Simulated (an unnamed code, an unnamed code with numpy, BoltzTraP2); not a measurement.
## Band extrema and thermoelectric coefficients of MgH2 (invented, CdI2 type)

How do electrons and holes move in MgH2 (invented, CdI2 type)? Find the band edges, their curvature and the transport coefficients against doping.

Main program and level: unnamed code; DFT LDA, scalar-relativistic, plane waves, PAW.

### Step 1. Set-up

The structure is trigonal, space group P-3m1 (No. 164). The conventional cell has a = 2.998 Å, b = 2.998 Å, c = 5.348 Å, α = 90.00°, β = 90.00°, γ = 120.00°. Mg has 6 H at 2.12 Å nearest. Nearest to H lie 3 Mg at 2.12 Å. Farther neighbours are not listed.

### Step 2. A first look on a coarse mesh

A coarse mesh with broad smearing shows cheaply whether there is a gap and how far the cell is from rest. The later settings follow from it.

The input, input.yaml:

```yaml
crystal:
  lattice:
    - [2.998133, 0.0, 0.0]
    - [-1.499066, 2.596459, 0.0]
    - [0.0, 0.0, 5.34797]
  atoms:
    - { symbol: Mg, position: [0.0, 0.0, 0.0] }
    - { symbol: H, position: [0.333333, 0.666667, 0.228869] }
    - { symbol: H, position: [0.666667, 0.333333, 0.771131] }
kpoints:
  mp_grid: { grid: [9, 9, 4] }
hamiltonian:
  xc: lda
scf:
  occupations: { method: gaussian, width: 0.1 }
output:
  forces: true
  stress: true
  eigenvalues: true
```

Launch:

```
> dft run input.yaml --threads 2 --pin off --max-ram 5120MiB --backend cpu --events-out ev --progress --plain --runs-dir out
```

Planned after this: rough relaxation; relaxation; tight relaxation; band mesh and path; locating the extrema; curvature at the band edges; transport from the interpolated bands; the same bands in BoltzTraP2.

Q: Predict the valence-band maximum and conduction-band minimum.

MgH2 (invented, CdI2 type) has an indirect gap of 3.49 eV at this level, from Γ–K at 0.55 to k = (0, 0.45, -0.39), with conductivity masses of 0.50 mₑ (from the curvature) for electrons and 0.96 mₑ for holes. The conduction valley is strongly anisotropic: its heaviest mass is 3.9 times its lightest. At 1e20 cm⁻³ and 300 K the power factor over τ is larger for holes, by a factor of 1.3; equal relaxation times are assumed, which favours heavy bands.

```
gap                                                      : 3.493 eV, indirect
valence-band maximum                                     : Γ–K at 0.55
conduction-band minimum                                  : k = (0, 0.45, -0.39)
electron masses (mₑ)                                     : 0.272, 0.74, 1.07
electron valleys                                         : 6
hole masses (mₑ)                                         : 0.59, 0.87, 3.44
hole valleys                                             : 6
Seebeck coefficient at 300 K, n-type 1e19 cm⁻³ (x, y, z) : -382, -382, -378 µV/K
Seebeck coefficient at 300 K, p-type 1e19 cm⁻³ (x, y, z) : 495, 495, 497 µV/K
```

Between 1e17 and 1e18 cm⁻³ the Seebeck coefficient of holes falls by 198 µV/K, the (k/e) ln 10 = 198 µV/K a decade of a non-degenerate gas. Semilocal functionals usually give gaps that are too small, and light masses that are too light along with them. The structure was built on a prototype and is not known to exist; its stability against other structures was not tested.

Measured cost of this study's runs, whether or not they are used above (LDA, MgH2, 3 atoms), all on 2 threads of Arm Neoverse V2, shared host:

| program | run | k-mesh | cutoff | dense mesh | runs | wall time |
| --- | --- | --- | --- | --- | --- | --- |
| unnamed code | SCF | 9×9×4 | 420 eV | – | 1 | 0.55 s |
| unnamed code | cell relaxation | 9×9×4 | 420 eV | – | 1 | 4.5 s |
| unnamed code | cell relaxation | 9×9×6 | 420 eV | – | 2 | 2.7 to 3.1 s each |
| unnamed code | SCF, dense-mesh levels and bands, from a saved state | 9×9×6 | 420 eV | 18×18×10 | 1 | 2.7 s |
| unnamed code | SCF and states at listed k-points, from a saved state | 9×9×6 | 420 eV | – | 3 | 0.94 to 1.6 s each |
| BoltzTraP2 | BoltzTraP2 interpolation and integration | – | – | 18×18×10 | 1 | 5.3 s |

[Launcher and loader lines and one remark on files are left out of these logs.]

[Logs are printed without paths, hosts, clocks, repeated set-up lines and the standing remarks that a program may print on its own settings, such as how far it seeks lower states.]

[Hosts, paths, dates, database ids (printed as entryN), source tags and the programs' standing remarks are cut or masked in the printed files.]
